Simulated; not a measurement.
# Photoemission of a GaN sheet with a substitutional Se in every 14 sites, part 2 of 5

What would XPS and angle-resolved spectra of a GaN sheet with a substitutional Se in every 14 sites look like?

DFT, PBEsol, plane-wave PAW, default files, scalar-relativistic.

So far: The structure; The plain sheet.

## 3. Relaxation

System of this step: Ga7SeN6. The cell holds 14 atoms: 1 Se, 7 Ga and 6 N. Its edges and angles: a = 8.493 Å, b = 8.493 Å, c = 14.642 Å, α = 90.0°, β = 90.0°, γ = 120.0°. It derives from GaN. How the cell was made: modified sheet; atom substituted; group: Se. Vacuum lies along c.

The cut or typed positions aren't at rest, and spectra shift with geometry, so the relaxation comes first. A dipole correction cancels the field between unlike faces.

Contents of input.yaml:

```yaml
crystal:
  lattice:
    - [8.025, 2.7799415461, 0.0]
    - [-6.42, 5.5598830923, 0.0]
    - [0.0, 0.0, 14.641820361]
  atoms:
    - { symbol: Se, position: [0.235827398, 0.045333526, 0.521917369], spin: 0.3 }
    - { symbol: Ga, position: [0.618974383, 0.525167686, 0.481026575] }
    - { symbol: "N", position: [0.523015536, 0.905028048, 0.480777038] }
    - { symbol: "N", position: [0.095259258, 0.619335059, 0.4807263] }
    - { symbol: Ga, position: [0.76061104, 0.950517505, 0.48063099] }
    - { symbol: Ga, position: [0.190938396, 0.238670121, 0.480380114], spin: 0.3 }
    - { symbol: Ga, position: [0.903617897, 0.377897831, 0.480192147] }
    - { symbol: Ga, position: [0.478336926, 0.097780635, 0.48015671], spin: 0.3 }
    - { symbol: "N", position: [0.953700957, 0.192202182, 0.480063081] }
    - { symbol: "N", position: [0.810079461, 0.764489133, 0.479833668] }
    - { symbol: "N", position: [0.66388723, 0.333434122, 0.479658501] }
    - { symbol: Ga, position: [0.331443346, 0.666385005, 0.479645053] }
    - { symbol: Ga, position: [0.043092676, 0.808307954, 0.478774169], spin: 0.3 }
    - { symbol: "N", position: [0.380873478, 0.475725607, 0.478082631] }
magnetization:
  spin_polarized: true
kpoints:
  mp_grid: { grid: [3, 3, 1] }
scf:
  occupations: { method: fermi_dirac, width: 0.03 }
  n_extra_bands: 12
hamiltonian:
  xc: pbesol
  pseudopotentials: { kind: paw }
output:
  forces: true
  write_potential: true
  volumetric_format: []
efield:
  axis: 3
  dipole_correction: true
relax:
  f_tol: 0.03
  max_steps: 45
```

Started as:

```sh
> dft run input.yaml --threads 4 --pin off --max-ram 14336MiB --backend cpu --events-out ev --progress --plain --runs-dir out
```

Numbers of over 12 decimals in the logs are rounded to 6 here.

Log:

```text
Warning: the band count 81 (scf.n_extra_bands) hosts the net moment |M| = 1.2000 μB (N_el = 137) but caps the reachable moment at 2·n_bands − N_el = 25.0000 μB, below the 84 bands that the automatic rule leaves for it — a moment growing past the seed, or the majority channel's smearing tail, pins there with fewer empty majority states than that count leaves; raise or omit scf.n_extra_bands unless the cap is intended
[...]
Crystal: 14 atoms, lattice volume = 914.606 Å³
Basis set: ecut = 420 eV, 17899 PW (Γ), exchange–correlation on 120×120×200 points (8 copies of the dense FFT grid, shifted against one another)
Bands: 81, of which v1, the nominal top of the filled ones, is band 69 counted from 1 (68 counted from 0)
Symmetry: 1 space group operations
k-points: 5 of 9 (time reversal used)
[...]
Starting moments: Σ|m| = 1.2 μB on 4 of 14 sites
[...]
SCF iter   1: F=—  HF=-33910.475620 eV  |F-HF|=—  |Δ(HF+E_count)|=         —  Δρ=3.65e-2 (↑3.65e-2 ↓3.60e-2)  dr2=6.35e1  dr2_m=6.72e-1  M=0.143 μB ∫|m|=0.152 μB  β_m=0.30  ethr=3.10e-3  p=0.000 e·Å  D=1.53e-6 V/Å  ΔV_dip=-0.00 eV  dr2_dipole=1.08e-4  V_vac-E_F(+/−)=5.23/5.23 eV  ⟨swp⟩=7.0  Hψ=3462  notcnv=0
efield: sawtooth ramp at fractional position 0.9500 (placed from the atoms, in the widest stretch of the axis that holds none; the zero of the levels goes with the place), width 0.1000; the density the first Hamiltonian is built on has a dipole p = 0.000 e·Å; the dipole correction subtracts the counter field D = 1.53e-6 V/Å, which shifts the + side's vacuum level by -0.00 eV against the − side's; the planar-averaged density in the ramp window peaks in size at 1.2e-5 e/Å³
[...]
spin=Collinear: LDOS preconditioning applied to the charge; magnetization (m = ρ↑ − ρ↓) channel mixes plain (no charge-response kernel on spin).
SCF iter   2: F=—  HF=-33904.015065 eV  |F-HF|=—  |Δ(HF+E_count)|=    6.46e0  Δρ=2.94e-2 (↑2.94e-2 ↓2.94e-2)  dr2=4.18e1  dr2_m=3.33e-1  M=0.130 μB ∫|m|=0.136 μB  β_m=0.30  ethr=3.10e-3  p=0.015 e·Å  D=2.92e-3 V/Å  ΔV_dip=-0.04 eV  dr2_dipole=2.36e-4  V_vac-E_F(+/−)=4.82/4.86 eV  ⟨swp⟩=2.5  Hψ=1181  notcnv=0  defer=74  κ⁻¹=1.0e0(r=1)
[...]
SCF iter   6: F=—  HF=-33893.317271 eV  |F-HF|=—  |Δ(HF+E_count)|=   2.19e-2  Δρ=1.99e-3 (↑1.61e-3 ↓1.99e-3)  dr2=7.38e-2  dr2_m=2.02e-2  M=0.156 μB ∫|m|=0.160 μB  β_m=0.61  ethr=2.96e-4  p=0.060 e·Å  D=1.19e-2 V/Å  ΔV_dip=-0.17 eV  dr2_dipole=1.25e-3  V_vac-E_F(+/−)=2.82/2.99 eV  ⟨swp⟩=2.7  Hψ=1060  notcnv=0  defer=24
[...]
spin-set hold released at iteration 6 (site moments contracting): the magnetisation degrees of freedom join the quasi-Newton model from the next iteration; the mixer history was flushed
SCF iter   7: F=—  HF=-33893.314163 eV  |F-HF|=—  |Δ(HF+E_count)|=   3.11e-3  Δρ=9.30e-4 (↑9.30e-4 ↓9.15e-4)  dr2=4.74e-2  dr2_m=3.23e-3  M=0.175 μB ∫|m|=0.179 μB  β_m=0.48  ethr=5.39e-5  p=0.057 e·Å  D=1.12e-2 V/Å  ΔV_dip=-0.16 eV  dr2_dipole=8.92e-4  V_vac-E_F(+/−)=2.80/2.97 eV  ⟨swp⟩=2.4  Hψ=1123  notcnv=0  defer=24
density mixer auto → msr1: a metal under ldos (density of states about μ 0.32 of a free-electron gas's, 134 screened modes)
SCF iter   8: F=—  HF=-33893.316523 eV  |F-HF|=—  |Δ(HF+E_count)|=   2.36e-3  Δρ=4.83e-4 (↑4.83e-4 ↓3.79e-4)  dr2=2.34e-2  dr2_m=5.44e-4  M=0.220 μB ∫|m|=0.226 μB  β_m=0.61  ethr=3.46e-5  p=0.048 e·Å  D=9.54e-3 V/Å  ΔV_dip=-0.14 eV  dr2_dipole=5.90e-4  V_vac-E_F(+/−)=2.77/2.91 eV  ⟨swp⟩=2.0  Hψ=892  notcnv=0  defer=24
[...]
SCF iter  15: F=-33893.317264 eV  HF=-33893.317264 eV  |F-HF|=2.63e-7  |Δ(HF+E_count)|=   7.72e-7  Δρ=4.12e-6 (↑3.88e-6 ↓4.12e-6)  dr2=8.29e-7  dr2_m=2.22e-8  M=0.452 μB ∫|m|=0.469 μB  ethr=5.09e-9  p=0.057 e·Å  D=1.12e-2 V/Å  ΔV_dip=-0.16 eV  dr2_dipole=1.05e-7  V_vac-E_F(+/−)=2.64/2.80 eV  ⟨swp⟩=10.8  Hψ=7304  notcnv=0
WARN: efield: at this solve's end the planar-averaged density reaches 1.35e-5 e/Å³ inside the ramp window [0.8817, 0.1183] (bound 1e-5 e/Å³), and -9.92e-6 e/Å³ on another of its planes; by the running means of the window's planes the mean density over a ramp is at most 1.23e-5 e/Å³, which is held to the bound (the quickstart, § The vacuum guard, A window that rings); the window's nearer edge stands 5.27 Å from this s [...]
SCF 1 converged in 15 iterations: F = -33893.317264 eV  dr2 = 8.29e-7
[...]
relax step   1: F+E_penalty+E_count = -33893.31726398 eV  Δ(F+E_penalty+E_count) = +0.000e0 eV  max|allowed force component| = 9.424e0 eV/Å  Δτ_max = 0.0000 Å  (15 SCF iters, dr2 threshold 2.25e-5 eV, accepted)
[...]
Starting moments: Σ|m| = 1.2 μB on 4 of 14 sites; this step starts from the density that it was given
[...]
iter 1 solved again at ethr=1.95e-4 eV; its pass at ethr=3.10e-3 eV (dr2=2.67e-1 eV) is discarded
SCF iter   1: F=—  HF=-33897.045151 eV  |F-HF|=—  |Δ(HF+E_count)|=         —  Δρ=6.77e-3 (↑4.08e-3 ↓6.77e-3)  dr2=2.66e-1  dr2_m=1.57e-1  M=0.448 μB ∫|m|=0.477 μB  β_m=1.20  ethr=1.95e-4  p=0.057 e·Å  D=1.12e-2 V/Å  ΔV_dip=-0.16 eV  dr2_dipole=4.52e-3  V_vac-E_F(+/−)=2.76/2.92 eV  ⟨swp⟩=1.9  Hψ=3968  notcnv=0  defer=51
efield: sawtooth ramp at fractional position 0.9500 (handed on by an earlier solve), width 0.1000; the density the first Hamiltonian is built on has a dipole p = 0.057 e·Å; the dipole correction subtracts the counter field D = 1.12e-2 V/Å, which shifts the + side's vacuum level by -0.16 eV against the − side's; the planar-averaged density in the ramp window peaks in size at 1.6e-5 e/Å³
[...]
spin=Collinear: Resta preconditioning applied to the charge; magnetization (m = ρ↑ − ρ↓) channel mixes plain (no charge-response kernel on spin).
SCF iter   2: F=—  HF=-33897.089637 eV  |F-HF|=—  |Δ(HF+E_count)|=   4.45e-2  Δρ=2.78e-3 (↑2.78e-3 ↓2.00e-3)  dr2=9.47e-2  dr2_m=4.97e-3  M=0.476 μB ∫|m|=0.498 μB  β_m=1.20  ethr=1.94e-4  p=0.016 e·Å  D=3.24e-3 V/Å  ΔV_dip=-0.05 eV  dr2_dipole=1.62e-4  V_vac-E_F(+/−)=2.81/2.86 eV  ⟨swp⟩=2.2  Hψ=1130  notcnv=0  defer=51  κ⁻¹=1.0e0(r=1)
density mixer auto → broyden: gapped, with many states about μ (density of states about μ 0.27 of a free-electron gas's, 134 screened modes)
[...]
SCF iter   1: F=—  HF=-33897.726476 eV  |F-HF|=—  |Δ(HF+E_count)|=         —  Δρ=2.76e-3 (↑2.76e-3 ↓2.40e-3)  dr2=8.21e-2  dr2_m=4.00e-2  M=0.492 μB ∫|m|=0.518 μB  β_m=1.20  ethr=7.15e-4  p=0.009 e·Å  D=1.78e-3 V/Å  ΔV_dip=-0.03 eV  dr2_dipole=7.92e-4  V_vac-E_F(+/−)=2.96/2.98 eV  ⟨swp⟩=5.1  Hψ=2116  notcnv=0  defer=45
[...]
SCF iter   7: F=-33897.728330 eV  HF=-33897.728330 eV  |F-HF|=1.68e-7  |Δ(HF+E_count)|=   5.24e-6  Δρ=1.53e-5 (↑1.53e-5 ↓1.46e-5)  dr2=5.24e-6  dr2_m=3.06e-8  M=0.533 μB ∫|m|=0.564 μB  ethr=1.78e-8  p=-0.006 e·Å  D=-1.15e-3 V/Å  ΔV_dip=0.02 eV  dr2_dipole=2.64e-8  V_vac-E_F(+/−)=2.96/2.94 eV  ⟨swp⟩=8.5  Hψ=6376  notcnv=0
[...]
SCF 3 converged in 7 iterations: F = -33897.728330 eV  dr2 = 5.24e-6
relax step   3: F+E_penalty+E_count = -33897.72832974 eV  Δ(F+E_penalty+E_count) = -6.566e-1 eV  max|allowed force component| = 1.798e0 eV/Å  Δτ_max = 0.1944 Å  (7 SCF iters, dr2 threshold 1.00e-4 eV, accepted)
[... from here on, the SCF cycles and remarks between the steps are left out ...]
relax step   4: F+E_penalty+E_count = -33897.97661958 eV  Δ(F+E_penalty+E_count) = -2.483e-1 eV  max|allowed force component| = 1.401e0 eV/Å  Δτ_max = 0.2000 Å  (6 SCF iters, dr2 threshold 1.00e-4 eV, accepted)
relax step   5: F+E_penalty+E_count = -33898.18689298 eV  Δ(F+E_penalty+E_count) = -2.103e-1 eV  max|allowed force component| = 4.957e-1 eV/Å  Δτ_max = 0.1947 Å  (8 SCF iters, dr2 threshold 1.00e-4 eV, accepted)
relax step   6: F+E_penalty+E_count = -33898.28719025 eV  Δ(F+E_penalty+E_count) = -1.003e-1 eV  max|allowed force component| = 3.974e-1 eV/Å  Δτ_max = 0.1959 Å  (7 SCF iters, dr2 threshold 3.08e-5 eV, accepted)
relax step   7: F+E_penalty+E_count = -33898.30139798 eV  Δ(F+E_penalty+E_count) = -1.421e-2 eV  max|allowed force component| = 2.849e-1 eV/Å  Δτ_max = 0.0855 Å  (7 SCF iters, dr2 threshold 1.98e-5 eV, accepted)
relax step   8: F+E_penalty+E_count = -33898.32565406 eV  Δ(F+E_penalty+E_count) = -2.426e-2 eV  max|allowed force component| = 2.907e-1 eV/Å  Δτ_max = 0.2000 Å  (8 SCF iters, dr2 threshold 4.17e-5 eV, accepted)
relax step   9: F+E_penalty+E_count = -33898.33751789 eV  Δ(F+E_penalty+E_count) = -1.186e-2 eV  max|allowed force component| = 2.142e-1 eV/Å  Δτ_max = 0.0522 Å  (7 SCF iters, dr2 threshold 4.35e-5 eV, accepted)
relax step  10: F+E_penalty+E_count = -33898.34448766 eV  Δ(F+E_penalty+E_count) = -6.970e-3 eV  max|allowed force component| = 6.987e-2 eV/Å  Δτ_max = 0.0521 Å  (8 SCF iters, dr2 threshold 2.49e-5 eV, accepted)
relax step  11: F+E_penalty+E_count = -33898.34487013 eV  Δ(F+E_penalty+E_count) = -3.825e-4 eV  max|allowed force component| = 5.814e-2 eV/Å  Δτ_max = 0.0265 Å  (9 SCF iters, accepted)
SCF iter   1: F=—  HF=-33898.345099 eV  |F-HF|=—  |Δ(HF+E_count)|=         —  Δρ=8.12e-4 (↑3.34e-4 ↓8.12e-4)  dr2=1.97e-3  dr2_m=2.27e-3  M=0.819 μB ∫|m|=0.885 μB  β_m=1.20  ethr=1.96e-5  p=0.014 e·Å  D=2.80e-3 V/Å  ΔV_dip=-0.04 eV  dr2_dipole=5.68e-8  V_vac-E_F(+/−)=3.73/3.77 eV  ⟨swp⟩=3.1  Hψ=1789  notcnv=0  defer=69
[...]
SCF iter  10: F=-33898.345934 eV  HF=-33898.345934 eV  |F-HF|=1.78e-9  |Δ(HF+E_count)|=   5.89e-9  Δρ=2.80e-7 (↑2.68e-7 ↓2.80e-7)  dr2=1.74e-9  dr2_m=2.10e-11  M=0.833 μB ∫|m|=0.901 μB  ethr=5.89e-12  p=0.017 e·Å  D=3.28e-3 V/Å  ΔV_dip=-0.05 eV  dr2_dipole=5.88e-15  V_vac-E_F(+/−)=3.72/3.77 eV  ⟨swp⟩=5.5  Hψ=4558  notcnv=0
SCF 12 converged in 10 iterations: F = -33898.345934 eV  dr2 = 1.74e-9
relax step  12: F+E_penalty+E_count = -33898.34593411 eV  Δ(F+E_penalty+E_count) = -1.064e-3 eV  max|allowed force component| = 1.549e-2 eV/Å  Δτ_max = 0.0272 Å  (10 SCF iters, accepted)
NSCF: frozen V_eff on 5 k-points
the band table was solved once a step of the walk had ended and its energy, with any forces and stress, was formed, with the checks that follow a solve (4442 applications of the Hamiltonian). They found nothing against the state; the energy, forces and stress were not computed again (output.eigenvalues in the input reference)
[...]
SCF converged after 10 iterations
Stability not checked: this state was not tested for a lower state beside it, because the mixer in use, unlike msr1, does not test its closes by its own steps (another_mixer; see scf.mixing.algorithm and scf.lower_state_search)
Magnetization: 0.8327 μB (68.9164 up, 68.0836 down)
Absolute magnetization: 0.8871 μB (∫|ρ↑−ρ↓|, with the PAW one-centre terms)
[...]
Per-site moments (μB) at R_I (Å): [(0.085012, 0.988273), (0.00306674, 0.759403), (0.00449203, 0.754644), (0.042852, 0.758458), (0.000712201, 0.756839), (0.00119424, 0.755206), (0.00302325, 0.758458), (0.00123671, 0.754644), (0.00897258, 0.755531), (0.043004, 0.756839), (0.00378141, 0.754717), (0.000174543, 0.758468), (0.051189, 0.774225), (0.00796978, 0.755206)]
Free energy (F): -33898.345934 eV
[...]
Internal energy: -33898.338551 eV  (E = F + TS)
E sigma→0 (E₀):  -33898.342242 eV
Entropy (-TS):   -0.007383 eV (-0.527 meV/atom)
Fermi energy:    -0.846848 eV
Dipole field:    D = 0.003285 V/Å  (p = 0.016602 e·Å, saw-weighted, corrected)
Work function:   Φ+ = 3.7188 eV   Φ− = 3.7669 eV
Levels:          The Fermi level and band energies are counted from a zero that moves with the ramp; work functions are not
[...]
--- Forces (eV/Å), atoms counted from 1 ---
  atom   1  Se     0.00204955     0.01200645    -0.00042575
  atom   2  Ga    -0.00111656    -0.00865566    -0.00411688
  atom   3  N      0.01286501     0.00005946     0.00079451
  atom   4  N      0.00956065    -0.00826812    -0.00193619
  atom   5  Ga     0.00475077    -0.00744757    -0.00313952
  atom   6  Ga     0.00069932     0.00263873    -0.00053955
  atom   7  Ga     0.00419223     0.00024137    -0.00150824
  atom   8  Ga    -0.00477999    -0.01137441     0.00246824
  atom   9  N     -0.00972842     0.00077177     0.00014047
  atom  10  N     -0.00500839    -0.00119780     0.00076004
  atom  11  N     -0.00038101     0.01548800     0.00024372
  atom  12  Ga    -0.01080732     0.00962995     0.00000788
  atom  13  Ga    -0.00078086    -0.00712490     0.00002293
  atom  14  N     -0.00151583     0.00322540     0.00721810
  max |Σ_I F_I| component: 1.03e-5 eV/Å
--- Band table (eV; the first three rows and the last of 10) ---
  k-point 0 ↑: bands = [... 65 lower, -3.5373, -3.0905, -2.9468, -1.3085, 0.1776, 1.0525, 1.1235, 2.0745, ... 8 higher]
  k-point 1 ↑: bands = [... 65 lower, -3.4009, -3.1136, -3.0360, -0.9809, 0.3202, 1.0651, 1.1842, 1.7087, ... 8 higher]
  k-point 2 ↑: bands = [... 65 lower, -3.3767, -3.1242, -2.9617, -0.9838, 0.3690, 0.9744, 1.2670, 1.6578, ... 8 higher]
  k-point 4 ↓: bands = [... 65 lower, -3.3497, -3.0763, -2.8942, -0.3910, 0.4982, 1.1504, 1.3641, 1.7804, ... 8 higher]
--- Relaxed structure (12 steps of the walk, 12 accepted, 0 SCFs on fresh bases) ---
  F+E_penalty+E_count = -33898.34593411 eV   max|allowed force component| = 1.549e-2 eV/Å
  atoms:
    - { symbol: Se, position: [0.233065, 0.041679, 0.585379] }
    - { symbol: Ga, position: [0.616851, 0.522905, 0.474940] }
    - { symbol: N, position: [0.524832, 0.902531, 0.477235] }
    - { symbol: N, position: [0.094612, 0.617572, 0.464667] }
    - { symbol: Ga, position: [0.762423, 0.948590, 0.474101] }
    - { symbol: Ga, position: [0.184124, 0.250596, 0.496656] }
    - { symbol: Ga, position: [0.903801, 0.382561, 0.469683] }
    - { symbol: Ga, position: [0.491668, 0.097075, 0.495594] }
    - { symbol: N, position: [0.946717, 0.189105, 0.478633] }
    - { symbol: N, position: [0.806733, 0.758466, 0.467317] }
    - { symbol: N, position: [0.665537, 0.333474, 0.473910] }
    - { symbol: Ga, position: [0.331291, 0.667295, 0.471811] }
    - { symbol: Ga, position: [0.048271, 0.811138, 0.455047] }
    - { symbol: N, position: [0.379734, 0.477287, 0.476891] }
```

The job ended after 6.4 min (4 threads of Arm Neoverse V1, shared host; peak memory 2 GiB; 25 min of CPU time).

Step by step:

| step | energy less that of the first step (eV) | largest force component (eV/Å) |
| --- | --- | --- |
| 1 | 0.0000 | 9.4242 |
| 2 | -3.7544 | 3.3717 |
| 3 | -4.4111 | 1.7981 |
| 4 | -4.6594 | 1.4010 |
| 5 | -4.8696 | 0.4957 |
| 6 | -4.9699 | 0.3974 |
| 7 | -4.9841 | 0.2849 |
| 8 | -5.0084 | 0.2907 |
| 9 | -5.0203 | 0.2142 |
| 10 | -5.0272 | 0.0699 |
| 11 | -5.0276 | 0.0581 |
| 12 | -5.0287 | 0.0155 |

The atoms that moved most (Å):

| atom | dx | dy | dz | length |
| --- | --- | --- | --- | --- |
| Se1 | 0.001 | -0.028 | 0.929 | 0.930 |
| Ga13 | 0.023 | 0.030 | -0.347 | 0.349 |
| Ga6 | -0.131 | 0.047 | 0.238 | 0.276 |
| Ga8 | 0.112 | 0.033 | 0.226 | 0.254 |
| N4 | 0.006 | -0.012 | -0.235 | 0.236 |
| N10 | 0.012 | -0.043 | -0.183 | 0.189 |
| Ga7 | -0.028 | 0.026 | -0.154 | 0.159 |
| Ga12 | -0.007 | 0.005 | -0.115 | 0.115 |

This step gave:

```
free energy               : -33898.3459 eV
energy at zero smearing   : -33898.3422 eV
smearing term TS          : 0.007383 eV
Fermi energy              : -0.8468 eV
magnetization             : 0.8327 μB
absolute magnetization    : 0.8871 μB
symmetry operations       : 1
work function, upper face : 3.719 eV
work function, lower face : 3.767 eV
```

The relaxation ends 359 meV an atom lower, with a largest force component of 0.015 eV/Å.

(Part 2 of 5 ends here.)

[Logs are printed without paths, hosts, clocks, repeated set-up lines and the standing remarks that a program may print on its own settings, such as how far it seeks lower states.]

[Hosts, paths, dates, database ids (printed as entryN), source tags and the programs' standing remarks are cut or masked in the printed files.]

[Maps of the electrostatic potential energy from the program leave out the sawtooth potential of an applied field or a dipole correction, so their vacuum need not be flat; work functions include it.]
